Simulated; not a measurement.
# CH3 on Nb(110), longbridge start, 2x2 cell: photoemission fingerprints, part 2 of 4

Wanted: core-level shifts and unfolded surface bands for CH3 on Nb(110), longbridge start, 2x2 cell.

DFT, PBE, plane-wave PAW, default files, scalar-relativistic.

So far, work function, upper face (eV): step 2 (the clean face) 4.48.

## Step 3: Relaxation

System of this step: Nb16H3C. The cell holds 20 atoms: 3 H, 1 C and 16 Nb. Its edges and angles: a = 6.620 Å, b = 5.733 Å, c = 23.482 Å, α = 90.0°, β = 90.0°, γ = 54.7°. It derives from Nb. How the cell was made: adsorbate; added: CH3; site: longbridge; coverage 0.25 monolayer; cell: 2x2; on one face. Regions: ad, 4 atoms (3 H and 1 C); L1, 4 atoms (4 Nb); L2, 4 atoms (4 Nb); L3, 4 atoms (4 Nb); rest, 4 atoms (4 Nb). Vacuum lies along c.

Levels and vacuum steps follow bond lengths, so the atoms are relaxed first. 8 atoms are held to stand for the bulk. A dipole correction cancels the field between unlike faces.

input.yaml reads:

```yaml
crystal:
  lattice:
    - [6.62, 0.0, 0.0]
    - [3.31, 4.6810468915, 0.0]
    - [0.0, 0.0, 23.4815703372]
  atoms:
    - { symbol: H, position: [0.406635572, 0.0, 0.680600578] }
    - { symbol: H, position: [0.080750212, 0.190128409, 0.680600578] }
    - { symbol: H, position: [0.268089423, 0.809871591, 0.680600578] }
    - { symbol: C, position: [0.252181418, 0.0, 0.665269405] }
    - { symbol: Nb, position: [0.0, 0.0, 0.618424157] }
    - { symbol: Nb, position: [0.5, 0.0, 0.618424157] }
    - { symbol: Nb, position: [0.0, 0.5, 0.618424157] }
    - { symbol: Nb, position: [0.5, 0.5, 0.618424157] }
    - { symbol: Nb, position: [0.75, 0.5, 0.518749245] }
    - { symbol: Nb, position: [0.25, 0.5, 0.518749245] }
    - { symbol: Nb, position: [0.75, 0.0, 0.518749245] }
    - { symbol: Nb, position: [0.25, 0.0, 0.518749245] }
    - { symbol: Nb, position: [0.0, 0.0, 0.419074334] }
    - { symbol: Nb, position: [0.5, 0.0, 0.419074334] }
    - { symbol: Nb, position: [0.0, 0.5, 0.419074334] }
    - { symbol: Nb, position: [0.5, 0.5, 0.419074334] }
    - { symbol: Nb, position: [0.75, 0.5, 0.319399422] }
    - { symbol: Nb, position: [0.25, 0.5, 0.319399422] }
    - { symbol: Nb, position: [0.75, 0.0, 0.319399422] }
    - { symbol: Nb, position: [0.25, 0.0, 0.319399422] }
kpoints:
  mp_grid: { grid: [6, 6, 1] }
scf:
  occupations: { method: fermi_dirac, width: 0.05 }
  n_extra_bands: 16
hamiltonian:
  xc: pbe
  pseudopotentials: { kind: paw }
output:
  forces: true
  write_potential: true
  volumetric_format: []
efield:
  axis: 3
  dipole_correction: true
relax:
  f_tol: 0.03
  max_steps: 45
  constraints: [{ sites: [12, 13, 14, 15, 16, 17, 18, 19] }]
```

Launch:

```console
> dft run input.yaml --threads 8 --pin off --max-ram 20480MiB --backend cpu --events-out ev --progress --plain --runs-dir out
```

Numbers of over 12 decimals in the logs are rounded to 6 here.

What it wrote:

```text
[...]
Crystal: 20 atoms, lattice volume = 727.659 Å³
Basis set: ecut = 420 eV, 14279 PW (Γ), exchange–correlation on 90×80×320 points (8 copies of the dense FFT grid, shifted against one another)
Bands: 124, of which v1, the nominal top of the filled ones, is band 108 counted from 1 (107 counted from 0)
Symmetry: 1 space group operations
[...]
k-points: 20 of 36 (time reversal used)
[...]
SCF iter   1: F=—  HF=-73125.644534 eV  |F-HF|=—  |Δ(HF+E_count)|=         —  Δρ=8.73e-3  dr2=9.13e0  ethr=1.77e-3  p=0.112 e·Å  D=2.78e-2 V/Å  ΔV_dip=-0.65 eV  dr2_dipole=2.42e-1  V_vac-E_F(+/−)=4.23/4.89 eV  ⟨swp⟩=9.6  Hψ=12058  notcnv=0  defer=8
[...]
SCF iter   6: F=-73125.358899 eV  HF=-73125.358908 eV  |F-HF|=9.10e-6  |Δ(HF+E_count)|=   7.89e-6  Δρ=1.93e-5  dr2=1.05e-5  ethr=1.05e-8  p=0.125 e·Å  D=3.11e-2 V/Å  ΔV_dip=-0.73 eV  dr2_dipole=2.70e-6  V_vac-E_F(+/−)=3.80/4.53 eV  ⟨swp⟩=14.1  Hψ=26920  notcnv=0
SCF 1 converged in 6 iterations: F = -73125.358899 eV  dr2 = 1.05e-5
[...]
relax step   1: F+E_penalty+E_count = -73125.35889930 eV  Δ(F+E_penalty+E_count) = +0.000e0 eV  max|allowed force component| = 6.933e0 eV/Å  Δτ_max = 0.0000 Å  (6 SCF iters, dr2 threshold 2.25e-5 eV, accepted)
[...]
SCF iter   6: F=-73127.429874 eV  HF=-73127.429884 eV  |F-HF|=9.80e-6  |Δ(HF+E_count)|=   8.48e-5  Δρ=4.77e-5  dr2=3.22e-5  ethr=4.65e-8  p=0.142 e·Å  D=3.52e-2 V/Å  ΔV_dip=-0.83 eV  dr2_dipole=8.44e-7  V_vac-E_F(+/−)=3.71/4.54 eV  ⟨swp⟩=12.5  Hψ=25237  notcnv=0
SCF 2 converged in 6 iterations: F = -73127.429874 eV  dr2 = 3.22e-5
[...]
relax step   2: F+E_penalty+E_count = -73127.42987389 eV  Δ(F+E_penalty+E_count) = -2.071e0 eV  max|allowed force component| = 2.118e0 eV/Å  Δτ_max = 0.1917 Å  (6 SCF iters, dr2 threshold 1.00e-4 eV, accepted)
[...]
SCF iter   6: F=-73127.964635 eV  HF=-73127.964635 eV  |F-HF|=7.26e-7  |Δ(HF+E_count)|=   1.26e-5  Δρ=2.93e-5  dr2=7.93e-6  ethr=4.65e-8  p=0.150 e·Å  D=3.74e-2 V/Å  ΔV_dip=-0.88 eV  dr2_dipole=1.57e-7  V_vac-E_F(+/−)=3.67/4.54 eV  ⟨swp⟩=12.2  Hψ=23988  notcnv=0
SCF 3 converged in 6 iterations: F = -73127.964635 eV  dr2 = 7.93e-6
[...]
relax step   3: F+E_penalty+E_count = -73127.96463535 eV  Δ(F+E_penalty+E_count) = -5.348e-1 eV  max|allowed force component| = 8.511e-1 eV/Å  Δτ_max = 0.1946 Å  (6 SCF iters, dr2 threshold 1.00e-4 eV, accepted)
[... from here on, the SCF cycles and remarks between the steps are left out ...]
relax step   4: F+E_penalty+E_count = -73128.16918742 eV  Δ(F+E_penalty+E_count) = -2.046e-1 eV  max|allowed force component| = 2.756e-1 eV/Å  Δτ_max = 0.2000 Å  (6 SCF iters, dr2 threshold 6.76e-5 eV, accepted)
relax step   5: F+E_penalty+E_count = -73128.22742614 eV  Δ(F+E_penalty+E_count) = -5.824e-2 eV  max|allowed force component| = 1.810e-1 eV/Å  Δτ_max = 0.2000 Å  (6 SCF iters, dr2 threshold 7.96e-6 eV, accepted)
relax step   6: F+E_penalty+E_count = -73128.26006654 eV  Δ(F+E_penalty+E_count) = -3.264e-2 eV  max|allowed force component| = 2.244e-1 eV/Å  Δτ_max = 0.2000 Å  (6 SCF iters, dr2 threshold 3.43e-6 eV, accepted)
relax step   7: F+E_penalty+E_count = -73128.29768874 eV  Δ(F+E_penalty+E_count) = -3.762e-2 eV  max|allowed force component| = 2.677e-1 eV/Å  Δτ_max = 0.1570 Å  (5 SCF iters, dr2 threshold 2.17e-5 eV, accepted)
relax step   8: F+E_penalty+E_count = -73128.34457724 eV  Δ(F+E_penalty+E_count) = -4.689e-2 eV  max|allowed force component| = 2.940e-1 eV/Å  Δτ_max = 0.1571 Å  (5 SCF iters, dr2 threshold 7.17e-5 eV, accepted)
relax step   9: F+E_penalty+E_count = -73128.40428651 eV  Δ(F+E_penalty+E_count) = -5.971e-2 eV  max|allowed force component| = 1.766e-1 eV/Å  Δτ_max = 0.1950 Å  (5 SCF iters, dr2 threshold 8.65e-5 eV, accepted)
relax step  10: F+E_penalty+E_count = -73128.42861328 eV  Δ(F+E_penalty+E_count) = -2.433e-2 eV  max|allowed force component| = 3.627e-2 eV/Å  Δτ_max = 0.2000 Å  (5 SCF iters, dr2 threshold 1.13e-5 eV, accepted)
relax step  11: F+E_penalty+E_count = -73128.42981113 eV  Δ(F+E_penalty+E_count) = -1.198e-3 eV  max|allowed force component| = 1.046e-1 eV/Å  Δτ_max = 0.0815 Å  (7 SCF iters, accepted)
SCF iter   1: F=—  HF=-73128.431969 eV  |F-HF|=—  |Δ(HF+E_count)|=         —  Δρ=5.50e-4  dr2=2.09e-3  ethr=7.36e-6  p=0.147 e·Å  D=3.65e-2 V/Å  ΔV_dip=-0.86 eV  dr2_dipole=1.20e-4  V_vac-E_F(+/−)=3.67/4.53 eV  ⟨swp⟩=3.0  Hψ=4458  notcnv=0  defer=32
[...]
SCF iter   6: F=-73128.431271 eV  HF=-73128.431271 eV  |F-HF|=2.12e-9  |Δ(HF+E_count)|=   8.46e-8  Δρ=1.19e-6  dr2=1.43e-8  ethr=4.65e-11  p=0.148 e·Å  D=3.67e-2 V/Å  ΔV_dip=-0.86 eV  dr2_dipole=3.26e-11  V_vac-E_F(+/−)=3.67/4.53 eV  ⟨swp⟩=11.1  Hψ=18536  notcnv=0
SCF 12 converged in 6 iterations: F = -73128.431271 eV  dr2 = 1.43e-8
relax step  12: F+E_penalty+E_count = -73128.43127056 eV  Δ(F+E_penalty+E_count) = -1.459e-3 eV  max|allowed force component| = 1.486e-2 eV/Å  Δτ_max = 0.0121 Å  (6 SCF iters, accepted)
NSCF: frozen V_eff on 20 k-points
[...]
SCF converged after 6 iterations
Free energy (F): -73128.431271 eV
[...]
Internal energy: -73128.273307 eV  (E = F + TS)
E sigma→0 (E₀):  -73128.352289 eV
Entropy (-TS):   -0.157963 eV (-7.898 meV/atom)
Fermi energy:    4.960942 eV
Dipole field:    D = 0.036695 V/Å  (p = 0.147561 e·Å, saw-weighted, corrected)
Work function:   Φ+ = 3.6669 eV   Φ− = 4.5285 eV
[...]
--- Forces (eV/Å), atoms counted from 1 ---
  atom   1  H     -0.00191887     0.00286061     0.00199765
  atom   2  H      0.00096111    -0.01485837    -0.00602708
  atom   3  H      0.00214029     0.00175748     0.00222767
  atom   4  C      0.00097679     0.00922653    -0.00345540
  atom   5  Nb    -0.00045434    -0.00405713     0.01085364
  atom   6  Nb     0.00178585    -0.00173401     0.01196012
  atom   7  Nb     0.00015419     0.00783593    -0.00955201
  atom   8  Nb     0.00083433     0.00464831     0.00199231
  atom   9  Nb    -0.00013128    -0.00104915    -0.00017181
  atom  10  Nb    -0.00051518    -0.00237297    -0.00213249
  atom  11  Nb    -0.00088231    -0.00058167    -0.00057484
  atom  12  Nb    -0.00086326    -0.00102023    -0.00802819
  atom  13  Nb     0.06555352    -0.01199382    -0.49521548
  atom  14  Nb    -0.06718497    -0.01217913    -0.49526515
  atom  15  Nb    -0.00035171     0.04329700    -0.30567862
  atom  16  Nb    -0.00070572    -0.00447387    -0.35735250
  atom  17  Nb     0.00906659    -0.01373624     0.38473730
  atom  18  Nb    -0.00892716    -0.01360495     0.38506342
  atom  19  Nb     0.00023505     0.01652996     0.37867359
  atom  20  Nb     0.00023772    -0.00451253     0.50594790
  max |Σ_I F_I| component: 1.82e-5 eV/Å
--- Band table (eV; the first three rows and the last of 20) ---
  k-point 0: bands = [... 104 lower, 5.1405, 5.1961, 5.2486, 5.4455, 5.5825, 5.7024, 6.3973, 6.4675, ... 12 higher]
  k-point 1: bands = [... 104 lower, 5.1564, 5.1643, 5.2133, 5.3051, 5.3937, 5.4430, 5.8487, 5.8517, ... 12 higher]
  k-point 2: bands = [... 104 lower, 4.8219, 4.9124, 5.0276, 5.1100, 5.1799, 5.1895, 5.2945, 5.3994, ... 12 higher]
  k-point 19: bands = [... 104 lower, 4.5583, 4.6250, 4.6421, 4.6666, 4.6942, 5.0246, 5.1072, 5.1804, ... 12 higher]
--- Relaxed structure (12 steps of the walk, 12 accepted, 0 SCFs on fresh bases) ---
  F+E_penalty+E_count = -73128.43127056 eV   max|allowed force component| = 1.486e-2 eV/Å
  atoms:
    - { symbol: H, position: [0.373066, 0.016964, 0.709200] }
    - { symbol: H, position: [0.077728, 0.343833, 0.711626] }
    - { symbol: H, position: [0.109151, 1.017076, 0.709189] }
    - { symbol: C, position: [0.183673, 0.131961, 0.689820] }
    - { symbol: Nb, position: [-0.00127757, 0.00268417, 0.617160] }
    - { symbol: Nb, position: [0.498156, 0.0025873, 0.617162] }
    - { symbol: Nb, position: [-0.00222725, 0.504020, 0.615598] }
    - { symbol: Nb, position: [0.508960, 0.481598, 0.611752] }
    - { symbol: Nb, position: [0.750187, 0.498838, 0.519010] }
    - { symbol: Nb, position: [0.250772, 0.498853, 0.519019] }
    - { symbol: Nb, position: [0.750452, -0.00109455, 0.517077] }
    - { symbol: Nb, position: [0.249715, 0.000378118, 0.520158] }
    - { symbol: Nb, position: [0.0, 0.0, 0.419074] }
    - { symbol: Nb, position: [0.5, 0.0, 0.419074] }
    - { symbol: Nb, position: [2.7755575615628914e-17, 0.500000, 0.419074] }
    - { symbol: Nb, position: [0.500000, 0.500000, 0.419074] }
    - { symbol: Nb, position: [0.75, 0.500000, 0.319399] }
    - { symbol: Nb, position: [0.25, 0.500000, 0.319399] }
    - { symbol: Nb, position: [0.750000, 0.0, 0.319399] }
    - { symbol: Nb, position: [0.25, 0.0, 0.319399] }
```

It took 2.1 min on 8 threads of Intel Xeon 6975P-C (Granite Rapids), shared host; peak memory 3.9 GiB.

Step by step:

| step | energy less that of the first step (eV) | largest force component (eV/Å) |
| --- | --- | --- |
| 1 | 0.0000 | 6.9334 |
| 2 | -2.0710 | 2.1181 |
| 3 | -2.6057 | 0.8511 |
| 4 | -2.8103 | 0.2756 |
| 5 | -2.8685 | 0.1810 |
| 6 | -2.9012 | 0.2244 |
| 7 | -2.9388 | 0.2677 |
| 8 | -2.9857 | 0.2940 |
| 9 | -3.0454 | 0.1766 |
| 10 | -3.0697 | 0.0363 |
| 11 | -3.0709 | 0.1046 |
| 12 | -3.0724 | 0.0149 |

The atoms that moved most (Å):

| atom | dx | dy | dz | length |
| --- | --- | --- | --- | --- |
| H3 | -0.366 | 0.970 | 0.671 | 1.235 |
| H2 | 0.489 | 0.720 | 0.729 | 1.135 |
| C4 | -0.017 | 0.618 | 0.576 | 0.845 |
| H1 | -0.166 | 0.079 | 0.672 | 0.696 |
| Nb8 | -0.002 | -0.086 | -0.157 | 0.179 |
| Nb7 | -0.001 | 0.019 | -0.066 | 0.069 |
| Nb11 | -0.001 | -0.005 | -0.039 | 0.040 |
| Nb12 | -0.001 | 0.002 | 0.033 | 0.033 |

Final coordinates:

```cif
data_structure
_symmetry_space_group_name_H-M 'P 1'
_symmetry_Int_Tables_number 1
_cell_length_a 6.6200
_cell_length_b 5.7331
_cell_length_c 23.4816
_cell_angle_alpha 90.000
_cell_angle_beta 90.000
_cell_angle_gamma 54.736
_cell_volume 727.66
loop_
_atom_site_label
_atom_site_type_symbol
_atom_site_fract_x
_atom_site_fract_y
_atom_site_fract_z
_atom_site_occupancy
H1 H 0.37307 0.01696 0.70920 1
H2 H 0.07773 0.34383 0.71163 1
H3 H 0.10915 0.01708 0.70919 1
C4 C 0.18367 0.13196 0.68982 1
Nb5 Nb 0.99872 0.00268 0.61716 1
Nb6 Nb 0.49816 0.00259 0.61716 1
Nb7 Nb 0.99777 0.50402 0.61560 1
Nb8 Nb 0.50896 0.48160 0.61175 1
Nb9 Nb 0.75019 0.49884 0.51901 1
Nb10 Nb 0.25077 0.49885 0.51902 1
Nb11 Nb 0.75045 0.99891 0.51708 1
Nb12 Nb 0.24971 0.00038 0.52016 1
Nb13 Nb 0.00000 0.00000 0.41907 1
Nb14 Nb 0.50000 0.00000 0.41907 1
Nb15 Nb 0.00000 0.50000 0.41907 1
Nb16 Nb 0.50000 0.50000 0.41907 1
Nb17 Nb 0.75000 0.50000 0.31940 1
Nb18 Nb 0.25000 0.50000 0.31940 1
Nb19 Nb 0.75000 0.00000 0.31940 1
Nb20 Nb 0.25000 0.00000 0.31940 1
```

This step gave:

```
free energy               : -73128.4313 eV
energy at zero smearing   : -73128.3523 eV
smearing term TS          : 0.1580 eV
Fermi energy              : 4.961 eV
symmetry operations       : 1
work function, upper face : 3.667 eV
work function, lower face : 4.528 eV
```

The relaxation ends 154 meV an atom lower, with a largest force component of 0.015 eV/Å on the free atoms. Between step 2 and this run (20 atoms) the value for the work function, upper face moves from 4.48 eV to 3.67 eV (-18 %).

(Part 2 of 4 ends here.)

[Logs are printed without paths, hosts, clocks, repeated set-up lines and the standing remarks that a program may print on its own settings, such as how far it seeks lower states.]

[Hosts, paths, dates, database ids (printed as entryN), source tags and the programs' standing remarks are cut or masked in the printed files.]

[Maps of the electrostatic potential energy from the program leave out the sawtooth potential of an applied field or a dipole correction, so their vacuum need not be flat; work functions include it.]
